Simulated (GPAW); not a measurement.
# Screening of a field by 1T-SnS2 monolayer, part 2 of 2

Aim: the dipole that a field along the normal induces in 1T-SnS2 monolayer.

GPAW 26.7.0; GPAW, PAW setups; layer in a repeated cell with vacuum, relaxation of atoms and in-plane cell (the session's first sound run).

So far. Step 8 (Field on): The dipole is now 0.0311 e Å, against 3.5e-4 in the run without a field.

## Step 9: In a field

Level of this step: GPAW, PAW setups; slab in vacuum (GPAW).

run.py

```python
import json
import numpy as np
from ase import Atoms
from gpaw import GPAW, PW
from gpaw.external import ConstantElectricField

slab = Atoms(
    ['S', 'Sn', 'S'],
    positions=[
        [1.84803, 1.06696, 8.00000],
        [0.00000, 0.00000, 9.47746],
        [0.00000, 2.13393, 10.95492]],
    cell=[[3.69607, 0.0, 0.0], [-1.84803, 3.20088, 0.0], [0.0, 0.0, 18.9549]],
    pbc=[True, True, False])

slab.calc = GPAW(mode=PW(400), xc='PBE', kpts={'size': (9, 9, 1), 'gamma': True},
                 occupations={'name': 'fermi-dirac', 'width': 0.05}, nbands='200%',
                 convergence={'density': 1e-05}, maxiter=200,
                 poissonsolver={'dipolelayer': 'xy'},
                 external=ConstantElectricField(0.2, [0, 0, 1]),
                 symmetry={'tolerance': 1e-3}, txt='slab.txt')
result = {}
energy = slab.get_potential_energy()
fermi = slab.calc.get_fermi_level()
v = slab.calc.get_electrostatic_potential().mean((0, 1)) - fermi
n = slab.calc.get_pseudo_density().mean((0, 1))
L = slab.cell[2, 2]
z = np.arange(len(v)) * L / len(v)
low, high = slab.positions[:, 2].min(), slab.positions[:, 2].max()
below, above = np.interp([low - 5.8, high + 5.8], z, v)
slopes = [np.interp(x, z, np.gradient(v, z)) for x in (low - 5.8, high + 5.8)]
eps = np.array([[slab.calc.get_eigenvalues(k, s) for k in range(len(slab.calc.get_ibz_k_points()))]
                for s in range(slab.calc.get_number_of_spins())]) - fermi
top, bottom = eps[eps < 0].max(), eps[eps > 0].min()
dipole = slab.get_dipole_moment()[2]
print(f'energy {energy:.4f} eV, Fermi level {fermi:.4f} eV, dipole {dipole:.5f} e A')
print(f'potential 5.8 A off the faces, from the Fermi level: lower {below:.4f} eV, upper {above:.4f} eV')
print(f'slope of the potential there: lower {slopes[0]:.5f}, upper {slopes[1]:.5f} eV/A')
print(f'nearest levels on the mesh: {top:.4f} and {bottom:.4f} eV')
print('magnetic moment', round(slab.get_magnetic_moment(), 3))
result.update(energy=energy, fermi=fermi, dipole=dipole, below=below, above=above, slopes=slopes, edges=[top, bottom],
              z=z.tolist(), v=v.tolist(), n=n.tolist(), positions=slab.positions.tolist(),
              forces=slab.get_forces(apply_constraint=False).tolist(), moments=slab.get_magnetic_moments().tolist())
json.dump(result, open('result.json', 'w'))
```

Run with:

```sh
$ OMP_NUM_THREADS=1 OPENBLAS_NUM_THREADS=1 python run.py
```

What it wrote:

```text
energy -13.2736 eV, Fermi level -2.5721 eV, dipole 0.06224 e A
potential 5.8 A off the faces, from the Fermi level: lower 6.4713 eV, upper 5.5191 eV
slope of the potential there: lower -0.00008, upper 0.00004 eV/A
nearest levels on the mesh: -0.8384 and 0.8102 eV
magnetic moment 0.0
```

Wall time 2.2 min (1 thread of Arm Neoverse N1, shared host); peak memory 0.27 GiB.

The dipole is now 0.0622 e Å, against 3.5e-4 in the run without a field.

## Step 10: Field on

run.py: that of step 9 with these lines changed.

```diff
@@ -19,3 +19,3 @@
                  poissonsolver={'dipolelayer': 'xy'},
-                 external=ConstantElectricField(0.2, [0, 0, 1]),
+                 external=ConstantElectricField(0.3, [0, 0, 1]),
                  symmetry={'tolerance': 1e-3}, txt='slab.txt')
```

What it wrote:

```text
energy -13.2814 eV, Fermi level -2.5738 eV, dipole 0.09337 e A
potential 5.8 A off the faces, from the Fermi level: lower 6.7120 eV, upper 5.2835 eV
slope of the potential there: lower -0.00009, upper 0.00003 eV/A
nearest levels on the mesh: -0.8382 and 0.8098 eV
magnetic moment 0.0
```

Run time: 2.2 min. Hardware: 1 thread; peak memory 0.27 GiB.

The electrostatic potential energy of an electron (without an applied field's), less the Fermi level, planar mean by z:

```csv
z (Å),"electrostatic potential energy of an electron (without an applied field's), less the Fermi level, planar mean (eV)"
0,6.00
1,6.71
2,6.71
3,6.71
4,6.71
5,6.71
6,6.62
7,4.88
8,-12.6
9,-8.55
10,-7.94
11,-12.9
12,3.85
13,5.23
14,5.28
15,5.28
16,5.28
17,5.28
18,5.28
```

The dipole is now 0.0934 e Å, against 3.5e-4 in the run without a field.

## Step 11: The series

The members are put on one axis.

This step: induced dipole against applied field (GPAW 26.7.0).

The dipole along the normal by field:

```csv
field (V/Å),dipole along the normal (e·Å)
-0.200,-0.0622
-0.100,-0.0311
-0.050,-0.0156
0.000,3.5e-4
0.050,0.0156
0.100,0.0311
0.200,0.0622
0.300,0.0934
```

## Step 12: A changed run

One more run, with changed settings.

This step: GPAW, PAW setups; slab in vacuum (GPAW 26.7.0).

run.py: that of step 10 with these lines changed.

```diff
@@ -4,3 +4,2 @@
 from gpaw import GPAW, PW
-from gpaw.external import ConstantElectricField
 
@@ -16,6 +15,5 @@
 slab.calc = GPAW(mode=PW(400), xc='PBE', kpts={'size': (9, 9, 1), 'gamma': True},
-                 occupations={'name': 'fermi-dirac', 'width': 0.05}, nbands='200%',
-                 convergence={'density': 1e-05}, maxiter=200,
+                 occupations={'name': 'fermi-dirac', 'width': 2.0}, nbands='200%',
+                 convergence={'density': 1e-05}, maxiter=50,
                  poissonsolver={'dipolelayer': 'xy'},
-                 external=ConstantElectricField(0.3, [0, 0, 1]),
                  symmetry={'tolerance': 1e-3}, txt='slab.txt')
```

What it wrote:

```text
energy -11.9900 eV, Fermi level -3.4723 eV, dipole 0.00036 e A
potential 5.8 A off the faces, from the Fermi level: lower 8.0935 eV, upper 8.0905 eV
slope of the potential there: lower -0.19087, upper 0.19087 eV/A
nearest levels on the mesh: -1.8567 and 0.0675 eV
magnetic moment 0.0
```

It took 2.1 min on 1 thread; peak memory 0.19 GiB.

The run finished. A setting was moved off its sound value on purpose, so it serves as a test and not as the result.

The fault put into the input: a smearing of electronvolts (width = 2.0).

## Step 13: Results

| Property | Result |
| --- | --- |
| work function, both faces (Fermi level placed in the gap by the smearing) | 5.99 eV |
| ionisation energy from the upper face (highest filled level on the mesh) | 6.83 eV |
| electron affinity from the upper face (lowest empty Kohn-Sham level on the mesh) | 5.18 eV |
| dipole along the normal | 3.5e-4 e Å, near the numerical noise |
| induced dipole per field | 0.311 e Å per V/Å |
| out-of-plane polarisability per area, α/(ε0 A) | 4.76 Å |

What this shows: The field induces 0.311 e Å per V/Å, a polarisable thickness α/(ε0 A) of 4.76 Å beside 2.95 Å between the outermost nuclei. A perfect conductor would give the distance between its two image planes; a dielectric of thickness t gives t(1 - 1/ε). The levels nearest the Fermi level on the mesh lie 1.65 eV apart, so the slab is gapped there: the smearing puts the Fermi level inside the gap, and from either face the ionisation energy is the work function plus 0.84 eV. Both are Kohn-Sham levels on the mesh, and semilocal gaps are too small, so the affinity tends to come out too large and the ionisation energy too small. The induced dipole is linear in the field over this range. The small printed dipole stands for a step of -5.4 meV from the lower to the upper face, and the probes find -3.0 meV; values this small are near the numerical noise of both. The layer's cell and atoms come from the relaxation; spin-orbit coupling and temperature are left out.

[Logs are printed without paths, hosts, clocks, repeated set-up lines and the standing remarks that a program may print on its own settings, such as how far it seeks lower states.]

[Hosts, paths, dates, database ids (printed as entryN), source tags and the programs' standing remarks are cut or masked in the printed files.]
